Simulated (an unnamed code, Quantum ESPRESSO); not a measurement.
## W (fcc): bulk modulus from a few volumes

How stiff is fcc W under hydrostatic load? Each row scales the relaxed cell evenly and relaxes the atoms. The symmetry of the cell is held, so distortions that would lower it, which this phase may prefer, aren't tested. The phase is followed to these pressures whether or not it stays the stable one.

Calculated with the unnamed code, r2SCAN, PAW files of the set soft_1, cutoff 600 eV, Fermi–Dirac smearing 0.05 eV, k-mesh 19×19×19, no spin polarisation, no spin-orbit coupling.

Reference cell, relaxed at zero pressure with r2SCAN (Fm-3m): a = 2.8400 Å, b = 2.8400 Å, c = 2.8400 Å, α = 60.00°, β = 60.00°, γ = 60.00°.

```
atom       x       y       z
   W  0.0000  0.0000  0.0000
```

| V (Å³/atom) | V/V0 | P (GPa) | E − E0 (meV/atom) |
| --- | --- | --- | --- |
| 15.2251 | 0.9400 | 20.916 | 60.1 |
| 15.5490 | 0.9600 | 13.190 | 25.7 |
| 15.8730 | 0.9800 | 6.242 | 6.2 |
| 16.8448 | 1.0400 | −10.722 | 22.4 |
| 17.1687 | 1.0600 | −15.346 | 48.8 |

V0 = 16.1969 Å³ an atom, where the residual pressure P0 is +0.002 GPa. **Question.** Fit the Birch–Murnaghan law and give the pressure and the energy at V = 16.5209 Å³ an atom, a row left out above.

With the Eulerian strain f = ½[(V0/V)^(2/3) − 1] and F = (P − P0)/[3f(1 + 2f)^(5/2)], the third-order law is the line F = B0 + (3/2) B0 (B′ − 4) f.

```csv
f,F (GPa)
0.02106,298.64
0.01379,297.71
0.00678,296.67
−0.01290,295.72
−0.01905,295.94
```

A straight line through the 5 rows: the means are 0.001936 for f and 296.94 for F, Σ(Δx)² = 0.00119 and ΣΔxΔy = 0.07942, so the slope is 0.07942/0.00119 = 66.724 and the intercept 296.94 − (66.724)(0.001936) = 296.81.

Hence B0 = 296.8 GPa and B′ = 4 + (66.7)/(1.5 × 296.8) = 4.15. For the withheld volume f = −0.00656, F = 296.37 GPa and P = −5.64 GPa. The run itself gives −5.62 GPa, so the estimate misses by 0.02 GPa; the fitted rows themselves lie up to 0.03 GPa off the law.

Integrating the same law gives E − E0 = (9/2) B0 V0 f²[1 + (B′ − 4) f] + P0(V0 − V), with 1 GPa Å³ = 6.2415 meV: 5.8 meV an atom. The run itself gives 5.8 meV, so the estimate misses by 0.0 meV, a rounding's worth.

The same fit over all rows at other levels or in other programs gives B0 = 303 GPa with PBEsol (unnamed code), 302 GPa with PBEsol (Quantum ESPRESSO, PseudoDojo) and 317 GPa with LDA (Quantum ESPRESSO, GBRV).

Wall times in the study that this comes from, which may hold more runs than are used here (W, 1 atom, k-mesh 19×19×19), on shared hosts:

| program | run | level | cutoff | hardware | runs | wall time |
| --- | --- | --- | --- | --- | --- | --- |
| unnamed code | cell relaxation | r2SCAN | 600 eV | 4 threads of Arm Neoverse V1 | 1 | 6.9 s |
| unnamed code | relaxation of atoms | r2SCAN | 600 eV | 4 threads of Arm Neoverse V1 | 7 | 2.8 to 4 s each |
| unnamed code | cell relaxation | PBEsol | 600 eV | 3 threads of Intel Xeon at 2.80GHz (Skylake/Cascade Lake) | 1 | 14 s |
| unnamed code | relaxation of atoms | PBEsol | 600 eV | 3 threads of Intel Xeon at 2.80GHz (Skylake/Cascade Lake) | 7 | 2.6 to 4.2 s each |

[Logs are printed without paths, hosts, clocks, repeated set-up lines and the standing remarks that a program may print on its own settings, such as how far it seeks lower states.]

[This study's Quantum ESPRESSO runs used version 7.5.]
